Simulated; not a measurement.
# Cr(100) / 2 layers MgO / Cr(100) under bias

Wanted: I(V), the biased transmission and the potential profile of Cr(100) / 2 layers MgO / Cr(100).

Program: an electronic-structure code. Level of theory: plane-wave DFT, PBE+D3(BJ), PAW files; relaxation of a short slab with its lowest layers held; PAW set soft_1, in the first sound run; inputs show where later runs differ. Results are calculated unless marked as measured.

## 1. The starting structure

The cell holds 12 atoms: 8 Cr, 2 O and 2 Mg. Its edges and angles: a = 2.884 Å, b = 2.884 Å, c = 30.084 Å, α = 90.0°, β = 90.0°, γ = 90.0°. It derives from MgO and Cr. Vacuum lies along c.

## 2. Relaxing the junction's middle

The distances at the junction aren't known in advance. A short slab of four layers a side finds them cheaply; its lowest layers are held. D3(BJ) dispersion is added in case the barrier binds weakly; it also acts between the metal's atoms, where it tends to overbind.

Input file input.yaml:

```yaml
crystal:
  lattice:
    - [2.8839, 0.0, 0.0]
    - [0.0, 2.8839, 0.0]
    - [0.0, 0.0, 30.0841919656]
  atoms:
    - { symbol: Cr, position: [0.5, 0.5, 0.199440291] }
    - { symbol: Cr, position: [0.0, 0.0, 0.2473707789] }
    - { symbol: Cr, position: [0.5, 0.5, 0.2953012669] }
    - { symbol: Cr, position: [0.0, 0.0, 0.3432317548] }
    - { symbol: O, position: [0.0, 0.0, 0.4139920176] }
    - { symbol: Mg, position: [0.5, 0.5, 0.4139920176] }
    - { symbol: O, position: [0.5, 0.5, 0.4862878369] }
    - { symbol: Mg, position: [0.0, 0.0, 0.4862878369] }
    - { symbol: Cr, position: [0.5, 0.5, 0.5570480997] }
    - { symbol: Cr, position: [0.0, 0.0, 0.6049785876] }
    - { symbol: Cr, position: [0.5, 0.5, 0.6529090756] }
    - { symbol: Cr, position: [0.0, 0.0, 0.7008395635] }
kpoints:
  mp_grid: { grid: [9, 9, 1] }
hamiltonian:
  xc: pbe
  dispersion: d3bj
  pseudopotentials: { kind: paw, paw: { folder: soft_1 } }
scf:
  occupations: { method: fermi_dirac, width: 0.1 }
relax:
  f_tol: 0.03
  max_steps: 80
  constraints: [{ sites: [0, 1] }]
output:
  write_potential: true
  write_density: true
  volumetric_format: npy
```

Started as:

```bash
$ dft run input.yaml --threads 4 --pin off --max-ram 15360MiB --backend cpu --events-out ev --progress --plain --runs-dir out
```

Numbers of over 12 decimals in the logs are rounded to 6 here.

The log of the run:

```text
Warning: crystal.symmetry: narrowed to the stabiliser of the relax constraints — unitary ops 16 → 8; lowered at sites 0, 1, 10, 11 (the operations that carried what is held of a site onto what its image site leaves free; the constrained walk keeps no symmetry that its constraints do not admit)
Engine: dft, aarch64-unknown-linux-gnu
Pseudopotentials: kind: paw
Pseudopotential: Cr, paw, valence charge 14, recommended cutoff 420 eV (normal), soft_1/Cr.paw
Pseudopotential: O, paw, valence charge 6, recommended cutoff 420 eV (normal), soft_1/O.paw
Pseudopotential: Mg, paw, valence charge 10, recommended cutoff 420 eV (normal), soft_1/Mg.paw
Functional definition: PBE
  parameter kappa = 0.804
  parameter beta = 0.066725
  exchange = pbe_x(kappa = kappa, mu = beta*pi^2/3)
  correlation = pbe_c(beta = beta)
Crystal: 12 atoms, lattice volume = 250.207 Å³
Basis set: ecut = 420 eV, 4873 PW (Γ), exchange–correlation on 40×40×432 points (8 copies of the dense FFT grid, shifted against one another)
Bands: 87, of which v1, the nominal top of the filled ones, is band 72 counted from 1 (71 counted from 0)
Symmetry: 8 space group operations
k-points: 15 of 81
Non-local potential: Cr, projectors of the file, l = 0: 3, l = 1: 2, l = 2: 3, l = 3: 1
Non-local potential: O, projectors of the file, l = 0: 2, l = 1: 2, l = 2: 1
Non-local potential: Mg, projectors of the file, l = 0: 3, l = 1: 2, l = 2: 1
PAW form: soft (Blöchl's): semilocal exchange-correlation on the pseudo side does not see the compensation charge
PAW one-centre angular grid: Cr, 590 points (default); XC on 64 Gauss nodes
PAW one-centre angular grid: O, 110 points (default); XC on 64 Gauss nodes
PAW one-centre angular grid: Mg, 110 points (default); XC on 64 Gauss nodes
Initial density: superposition of atomic densities (neutral atoms: chi_scale 0, normalization atom)
Initial wavefunctions: pseudopotential atomic-orbital guess
Functional: x = pbe(κ = 0.804, μ = 0.219515), c = pbe(β = 0.066725)
SCF iter   1: F=—  HF=-32025.845895 eV  |F-HF|=—  |Δ(HF+E_count)|=         —  Δρ=1.82e-1  dr2=2.12e2  ethr=3.10e-3  ⟨swp⟩=7.7  Hψ=5944  notcnv=0
preconditioner: auto → LDOS  [metal: Δε(μ)=0.037 eV  Ē_g=6.338 eV  σ=0.100 eV  W_gap=0.09  n_scr=66 (ndim 8)  ℏωp=18.7 eV  f_vac=0.393  D(μ)=10.40/eV (n_scr^D=86)  β→1.0]
SCF iter   2: F=—  HF=-32044.683232 eV  |F-HF|=—  |Δ(HF+E_count)|=    1.88e1  Δρ=3.03e-1  dr2=5.28e2  ethr=3.10e-3  ⟨swp⟩=6.3  Hψ=4117  notcnv=0  defer=1  recentre
SCF iter   3: F=—  HF=-32008.356248 eV  |F-HF|=—  |Δ(HF+E_count)|=    3.63e1  Δρ=6.07e-2  dr2=1.95e1  ethr=3.10e-3  ⟨swp⟩=5.1  Hψ=4114  notcnv=0
SCF iter   4: F=—  HF=-32007.227178 eV  |F-HF|=—  |Δ(HF+E_count)|=    1.13e0  Δρ=1.94e-2  dr2=2.36e0  ethr=3.10e-3  ⟨swp⟩=2.3  Hψ=2062  notcnv=0
SCF iter   5: F=—  HF=-32007.160140 eV  |F-HF|=—  |Δ(HF+E_count)|=   6.70e-2  Δρ=1.72e-2  dr2=2.94e0  ethr=1.64e-3  ⟨swp⟩=2.8  Hψ=1950  notcnv=0
SCF iter   6: F=—  HF=-32007.157800 eV  |F-HF|=—  |Δ(HF+E_count)|=   2.34e-3  Δρ=1.05e-2  dr2=9.44e-1  ethr=1.64e-3  ⟨swp⟩=2.6  Hψ=1634  notcnv=0
SCF iter   7: F=—  HF=-32007.139201 eV  |F-HF|=—  |Δ(HF+E_count)|=   1.86e-2  Δρ=2.12e-3  dr2=6.74e-2  ethr=6.56e-4  ⟨swp⟩=2.5  Hψ=2080  notcnv=0
SCF iter   8: F=—  HF=-32007.139576 eV  |F-HF|=—  |Δ(HF+E_count)|=   3.76e-4  Δρ=9.82e-4  dr2=1.27e-2  ethr=4.68e-5  ⟨swp⟩=1.9  Hψ=1429  notcnv=0
SCF iter   9: F=—  HF=-32007.140215 eV  |F-HF|=—  |Δ(HF+E_count)|=   6.39e-4  Δρ=5.75e-4  dr2=1.58e-3  ethr=8.81e-6  ⟨swp⟩=1.9  Hψ=1606  notcnv=0
SCF iter  10: F=—  HF=-32007.140186 eV  |F-HF|=—  |Δ(HF+E_count)|=   2.93e-5  Δρ=2.21e-4  dr2=3.78e-4  ethr=1.10e-6  ⟨swp⟩=2.0  Hψ=1731  notcnv=0
SCF iter  11: F=—  HF=-32007.140188 eV  |F-HF|=—  |Δ(HF+E_count)|=   1.83e-6  Δρ=5.37e-5  dr2=2.31e-5  ethr=2.63e-7  ⟨swp⟩=2.0  Hψ=1606  notcnv=0
SCF iter  12: F=-32007.140186 eV  HF=-32007.140191 eV  |F-HF|=5.13e-6  |Δ(HF+E_count)|=   3.67e-6  Δρ=4.06e-5  dr2=6.54e-6  ethr=1.56e-8  ⟨swp⟩=13.1  Hψ=12894  notcnv=0
SCF 1 converged in 12 iterations: F = -32007.140186 eV  dr2 = 6.54e-6
  greatest PAW one-centre occupation: 1.000 electrons in one spin orbital (limit 2), on the Cr atom at site 10 (counted from 0), in its partial waves of l = 0
relax step   1: F+E_penalty+E_count = -32007.14018631 eV  Δ(F+E_penalty+E_count) = +0.000e0 eV  max|allowed force component| = 1.637e0 eV/Å  Δτ_max = 0.0000 Å  (12 SCF iters, dr2 threshold 2.25e-5 eV, accepted)
Initial density: handed on by an earlier stage of this run
Initial wavefunctions: those handed on with the density
SCF iter   1: F=—  HF=-32007.912026 eV  |F-HF|=—  |Δ(HF+E_count)|=         —  Δρ=4.62e-2  dr2=2.72e1  ethr=3.10e-3  ⟨swp⟩=4.9  Hψ=3211  notcnv=0
preconditioner: auto → LDOS  [metal: Δε(μ)=0.008 eV  Ē_g=4.915 eV  σ=0.100 eV  W_gap=0.02  n_scr=66 (ndim 8)  ℏωp=18.8 eV  f_vac=0.406  D(μ)=13.94/eV (n_scr^D=150)  β→1.0]
SCF iter   2: F=—  HF=-32007.670234 eV  |F-HF|=—  |Δ(HF+E_count)|=   2.42e-1  Δρ=2.48e-2  dr2=2.35e0  ethr=3.10e-3  ⟨swp⟩=2.0  Hψ=1704  notcnv=0
SCF iter   3: F=—  HF=-32007.611618 eV  |F-HF|=—  |Δ(HF+E_count)|=   5.86e-2  Δρ=1.49e-2  dr2=9.24e-1  ethr=1.63e-3  ⟨swp⟩=3.0  Hψ=2013  notcnv=0
SCF iter   4: F=—  HF=-32007.587602 eV  |F-HF|=—  |Δ(HF+E_count)|=   2.40e-2  Δρ=1.47e-3  dr2=7.14e-3  ethr=6.41e-4  ⟨swp⟩=2.3  Hψ=1776  notcnv=0
SCF iter   5: F=—  HF=-32007.586375 eV  |F-HF|=—  |Δ(HF+E_count)|=   1.23e-3  Δρ=6.40e-4  dr2=6.46e-3  ethr=4.96e-6  ⟨swp⟩=3.0  Hψ=2162  notcnv=0
SCF iter   6: F=—  HF=-32007.586482 eV  |F-HF|=—  |Δ(HF+E_count)|=   1.07e-4  Δρ=2.38e-4  dr2=5.62e-4  ethr=4.49e-6  ⟨swp⟩=1.1  Hψ=1306  notcnv=0
SCF iter   7: F=-32007.586510 eV  HF=-32007.586549 eV  |F-HF|=3.86e-5  |Δ(HF+E_count)|=   6.71e-5  Δρ=9.37e-5  dr2=6.34e-5  ethr=6.94e-8  ⟨swp⟩=12.3  Hψ=12380  notcnv=0
WARN: dispersion: an atom stands within reach of a switch of its C6 between two reference coordination numbers of its element: through that C6 alone, e_disp changes by 0.025 eV or more while the distances to its neighbours run over a stretch of 0.05 Å that contains this geometry (sites counted from 0 in the run's list of atoms or, in a supercell that it derives, in that cell's: here a list of 12) — site 0 (Cr): coordination number 6.687 (about 6.24 to 7.13 with every neighbour 0.05 Å farther or nearer), switch near 6.223 between the references 10.619 (weight 1.00) and 1.827 (weight 0.00), e_disp changing by some 0.04 eV. [rest of the remark cut]
SCF 2 converged in 7 iterations: F = -32007.586510 eV  dr2 = 6.34e-5
[...]
SCF iter   4: F=—  HF=-32007.896983 eV  |F-HF|=—  |Δ(HF+E_count)|=   2.16e-2  Δρ=2.46e-3  dr2=2.16e-2  ethr=3.14e-4  ⟨swp⟩=2.6  Hψ=1924  notcnv=0
SCF iter   5: F=—  HF=-32007.897265 eV  |F-HF|=—  |Δ(HF+E_count)|=   2.82e-4  Δρ=1.47e-3  dr2=1.51e-2  ethr=1.50e-5  ⟨swp⟩=2.4  Hψ=1852  notcnv=0
SCF iter   6: F=—  HF=-32007.897316 eV  |F-HF|=—  |Δ(HF+E_count)|=   5.12e-5  Δρ=5.72e-4  dr2=2.33e-3  ethr=1.05e-5  ⟨swp⟩=1.7  Hψ=1342  notcnv=0
SCF iter   7: F=—  HF=-32007.897340 eV  |F-HF|=—  |Δ(HF+E_count)|=   2.38e-5  Δρ=2.51e-4  dr2=2.81e-4  ethr=1.62e-6  ⟨swp⟩=2.0  Hψ=1689  notcnv=0
SCF iter   8: F=-32007.897291 eV  HF=-32007.897337 eV  |F-HF|=4.65e-5  |Δ(HF+E_count)|=   2.97e-6  Δρ=8.19e-5  dr2=5.89e-5  ethr=6.94e-8  ⟨swp⟩=11.5  Hψ=12021  notcnv=0
WARN: dispersion: an atom stands within reach of a switch of its C6 between two reference coordination numbers of its element: through that C6 alone, e_disp changes by 0.025 eV or more while the distances to its neighbours run over a stretch of 0.05 Å that contains this geometry (sites counted from 0 in the run's list of atoms or, in a supercell that it derives, in that cell's: here a list of 12) — site 0 (Cr): coordination number 6.586 (about 6.15 to 7.02 with every neighbour 0.05 Å farther or nearer), switch near 6.223 between the references 10.619 (weight 1.00) and 1.827 (weight 0.00), e_disp changing by some 0.20 eV. [rest of the remark cut]
SCF 3 converged in 8 iterations: F = -32007.897291 eV  dr2 = 5.89e-5
  greatest PAW one-centre occupation: 1.000 electrons in one spin orbital (limit 2), on the Cr atom at site 2 (counted from 0), in its partial waves of l = 0
relax step   3: F+E_penalty+E_count = -32007.89729067 eV  Δ(F+E_penalty+E_count) = -3.108e-1 eV  max|allowed force component| = 4.497e-1 eV/Å  Δτ_max = 0.1931 Å  (8 SCF iters, dr2 threshold 1.00e-4 eV, accepted)
[...]
relax step   4: F+E_penalty+E_count = -32007.99093179 eV  Δ(F+E_penalty+E_count) = -9.364e-2 eV  max|allowed force component| = 2.324e-1 eV/Å  Δτ_max = 0.2000 Å  (9 SCF iters, dr2 threshold 2.37e-5 eV, accepted)
[...]
relax step   5: F+E_penalty+E_count = -32008.03867339 eV  Δ(F+E_penalty+E_count) = -4.774e-2 eV  max|allowed force component| = 4.695e-2 eV/Å  Δτ_max = 0.2000 Å  (10 SCF iters, dr2 threshold 6.32e-6 eV, accepted)
[...]
relax step   6: F+E_penalty+E_count = -32008.04159681 eV  Δ(F+E_penalty+E_count) = -2.923e-3 eV  max|allowed force component| = 8.179e-2 eV/Å  Δτ_max = 0.0745 Å  (12 SCF iters, accepted)
SCF iter   1: F=—  HF=-32008.043577 eV  |F-HF|=—  |Δ(HF+E_count)|=         —  Δρ=2.49e-3  dr2=8.78e-2  ethr=1.43e-3  ⟨swp⟩=2.1  Hψ=1727  notcnv=0
preconditioner: auto → LDOS  [metal: Δε(μ)=0.029 eV  Ē_g=5.020 eV  σ=0.100 eV  W_gap=0.07  n_scr=66 (ndim 8)  ℏωp=18.8 eV  f_vac=0.427  D(μ)=13.48/eV (n_scr^D=132)  β→1.0]
SCF iter   2: F=—  HF=-32008.043058 eV  |F-HF|=—  |Δ(HF+E_count)|=   5.20e-4  Δρ=2.00e-3  dr2=1.48e-2  ethr=6.09e-5  ⟨swp⟩=1.2  Hψ=1518  notcnv=0
SCF iter   3: F=—  HF=-32008.042426 eV  |F-HF|=—  |Δ(HF+E_count)|=   6.31e-4  Δρ=1.39e-3  dr2=6.76e-3  ethr=1.03e-5  ⟨swp⟩=2.0  Hψ=1632  notcnv=0
SCF iter   4: F=—  HF=-32008.042123 eV  |F-HF|=—  |Δ(HF+E_count)|=   3.03e-4  Δρ=1.71e-4  dr2=8.74e-5  ethr=4.70e-6  ⟨swp⟩=1.9  Hψ=1392  notcnv=0
SCF iter   5: F=—  HF=-32008.042365 eV  |F-HF|=—  |Δ(HF+E_count)|=   2.42e-4  Δρ=3.39e-5  dr2=4.84e-6  ethr=6.07e-8  ⟨swp⟩=2.0  Hψ=1843  notcnv=0
SCF iter   6: F=—  HF=-32008.042367 eV  |F-HF|=—  |Δ(HF+E_count)|=   1.62e-6  Δρ=1.71e-5  dr2=8.44e-7  ethr=3.36e-9  ⟨swp⟩=2.0  Hψ=1812  notcnv=0
SCF iter   7: F=—  HF=-32008.042367 eV  |F-HF|=—  |Δ(HF+E_count)|=   5.77e-7  Δρ=6.94e-6  dr2=3.05e-7  ethr=5.86e-10  ⟨swp⟩=2.2  Hψ=2102  notcnv=0
SCF iter   8: F=-32008.042367 eV  HF=-32008.042367 eV  |F-HF|=1.55e-8  |Δ(HF+E_count)|=   1.09e-7  Δρ=2.88e-6  dr2=3.71e-8  ethr=6.94e-11  ⟨swp⟩=9.3  Hψ=10047  notcnv=0
SCF 7 converged in 8 iterations: F = -32008.042367 eV  dr2 = 3.71e-8
relax step   7: F+E_penalty+E_count = -32008.04236733 eV  Δ(F+E_penalty+E_count) = -7.705e-4 eV  max|allowed force component| = 5.917e-3 eV/Å  Δτ_max = 0.0119 Å  (8 SCF iters, accepted)
NSCF: frozen V_eff on 15 k-points
the band table was solved once a step of the walk had ended and its energy, with any forces and stress, was formed, with the checks that follow a solve (5953 applications of the Hamiltonian). They found nothing against the state; the energy, forces and stress were not computed again (output.eigenvalues in the input reference)
WARN: The output density's exchange-correlation potential varies sharply where the density is thin. Do not read a vacuum level from v_tot or v_xc, or from such a field of the output density. On a cell that repeats whose density bears no net charge and no dipole along the vacuum's axis use v_es (v_loc + v_h of the components); under efield.dipole_correction with no amplitude use v_es + v_field, which holds any externa [...]
SCF converged after 8 iterations
Free energy (F): -32008.042367 eV
Harris-Foulkes:  -32008.042367 eV  (|F-HF|=1.55e-8)
Internal energy: -32007.606170 eV  (E = F + TS)
E sigma→0 (E₀):  -32007.824269 eV
Entropy (-TS):   -0.436197 eV (-36.350 meV/atom)
Fermi energy:    7.008737 eV
--- Per-component energies (eV) ---
  E_band       = -3242.486197
  E_kinetic    = 2913.804966
  E_local      = -250059.297997  (includes V_loc(G=0)·N_el)
  E_nonlocal   = 838.565306
  E_hartree    = 123419.799529
  E_xc         = -1126.333711
  E_vxc        = -1435.131380  (∫ρ·V_xc dr)
  E_paw        = -10681.400386  (= ΣΔE_a)
  E_vpaw       = -2340.024119  (= ΣTr[D̂ρ^β])
  E_aug_tail   = 0.007314  (compensation charges beyond the density's cutoff)
  E_ewald      = 102691.508535
  E_disp       = -4.259726  (pairwise vdW)
  E_smearing   = -0.436197  (= −TS)
  E_closure    = 0.000000  (closes the sum)
  Σ components = -32008.042367   (vs F -32008.042367, Δ=0.00e0)
--- Forces (eV/Å), atoms counted from 1 ---
  atom   1  Cr    -0.00000000     0.00000000     1.85015021
  atom   2  Cr     0.00000000     0.00000000    -1.86304088
  atom   3  Cr     0.00000000     0.00000000     0.00260599
  atom   4  Cr     0.00000000     0.00000000     0.00233461
  atom   5  O     -0.00000000     0.00000000     0.00219286
  atom   6  Mg     0.00000000     0.00000000     0.00195354
  atom   7  O      0.00000000     0.00000000     0.00016102
  atom   8  Mg    -0.00000000     0.00000000     0.00220943
  atom   9  Cr     0.00000000     0.00000000    -0.00539610
  atom  10  Cr    -0.00000000     0.00000000     0.00591657
  atom  11  Cr     0.00000000     0.00000000     0.00024773
  atom  12  Cr     0.00000000     0.00000000     0.00089512
  max |Σ_I F_I| component: 2.30e-4 eV/Å
--- Band table (eV; the first three rows and the last of 15) ---
  k-point 0: bands = [... 68 lower, 6.7916, 6.7916, 6.8352, 6.8528, 6.8528, 6.9008, 7.2860, 7.3587, ... 11 higher]
  k-point 1: bands = [... 68 lower, 6.7480, 6.8352, 6.8829, 6.9003, 7.0143, 7.0513, 7.1297, 7.3302, ... 11 higher]
  k-point 2: bands = [... 68 lower, 6.5288, 6.7735, 6.7872, 6.8718, 6.9323, 7.0315, 7.4881, 7.6669, ... 11 higher]
  k-point 14: bands = [... 68 lower, 7.2667, 7.4927, 7.6529, 7.7495, 7.8971, 8.0593, 8.1177, 8.1921, ... 11 higher]
--- Relaxed structure (7 steps of the walk, 7 accepted, 0 SCFs on fresh bases) ---
  F+E_penalty+E_count = -32008.04236733 eV   max|allowed force component| = 5.917e-3 eV/Å
  atoms:
    - { symbol: Cr, position: [0.5, 0.5, 0.199440291] }
    - { symbol: Cr, position: [0.0, 0.0, 0.2473707789] }
    - { symbol: Cr, position: [0.5, 0.5, 0.296453] }
    - { symbol: Cr, position: [0, 0.0, 0.336733] }
    - { symbol: O, position: [0, 0.0, 0.405674] }
    - { symbol: Mg, position: [0.5, 0.5, 0.403008] }
    - { symbol: O, position: [0.5, 0.5, 0.474497] }
    - { symbol: Mg, position: [0, 0.0, 0.477502] }
    - { symbol: Cr, position: [0.5, 0.5, 0.543784] }
    - { symbol: Cr, position: [0, 0.0, 0.581448] }
    - { symbol: Cr, position: [0.5, 0.5, 0.634992] }
    - { symbol: Cr, position: [0, 0.0, 0.672407] }
```

It took 87 s on 4 threads of Arm Neoverse V1, shared host; peak memory 0.88 GiB.

This run has no spin polarisation, although Cr can carry a moment.

Step by step:

| step | energy less that of the first step (eV) | largest force component (eV/Å) |
| --- | --- | --- |
| 1 | 0.0000 | 1.6370 |
| 2 | -0.4463 | 1.3146 |
| 3 | -0.7571 | 0.4497 |
| 4 | -0.8507 | 0.2324 |
| 5 | -0.8985 | 0.0470 |
| 6 | -0.9014 | 0.0818 |
| 7 | -0.9022 | 0.0059 |

The atoms that moved most (Å):

| atom | dx | dy | dz | length |
| --- | --- | --- | --- | --- |
| Cr12 | 0.000 | 0.000 | -0.855 | 0.855 |
| Cr10 | 0.000 | 0.000 | -0.708 | 0.708 |
| Cr11 | 0.000 | 0.000 | -0.539 | 0.539 |
| Cr9 | 0.000 | 0.000 | -0.399 | 0.399 |
| O7 | 0.000 | 0.000 | -0.355 | 0.355 |
| Mg6 | 0.000 | 0.000 | -0.330 | 0.330 |
| Mg8 | 0.000 | 0.000 | -0.264 | 0.264 |
| O5 | 0.000 | 0.000 | -0.250 | 0.250 |

Final coordinates:

```cif
data_structure
_symmetry_space_group_name_H-M 'P 1'
_symmetry_Int_Tables_number 1
_cell_length_a 2.8839
_cell_length_b 2.8839
_cell_length_c 30.0842
_cell_angle_alpha 90.000
_cell_angle_beta 90.000
_cell_angle_gamma 90.000
_cell_volume 250.21
loop_
_atom_site_label
_atom_site_type_symbol
_atom_site_fract_x
_atom_site_fract_y
_atom_site_fract_z
_atom_site_occupancy
Cr1 Cr 0.50000 0.50000 0.19944 1
Cr2 Cr 0.00000 0.00000 0.24737 1
Cr3 Cr 0.50000 0.50000 0.29645 1
Cr4 Cr 0.00000 0.00000 0.33673 1
O5 O 0.00000 0.00000 0.40567 1
Mg6 Mg 0.50000 0.50000 0.40301 1
O7 O 0.50000 0.50000 0.47450 1
Mg8 Mg 0.00000 0.00000 0.47750 1
Cr9 Cr 0.50000 0.50000 0.54378 1
Cr10 Cr 0.00000 0.00000 0.58145 1
Cr11 Cr 0.50000 0.50000 0.63499 1
Cr12 Cr 0.00000 0.00000 0.67241 1
```

Numbers from this step:

| Quantity | Value |
| --- | --- |
| free energy | -32008.0424 eV |
| energy at zero smearing | -32007.8243 eV |
| Fermi energy | 7.009 eV |

One spacing between layers goes from 1.44 Å at the start to 1.13 Å. The largest force component on a free atom ends at 0.0059 eV/Å, under the tolerance of 0.03, after 7 steps.

(Part 1 of 2 ends here.)

[Logs are printed without paths, hosts, clocks, repeated set-up lines and the standing remarks that a program may print on its own settings, such as how far it seeks lower states.]

[Hosts, paths, dates, database ids (printed as entryN), source tags and the programs' standing remarks are cut or masked in the printed files.]
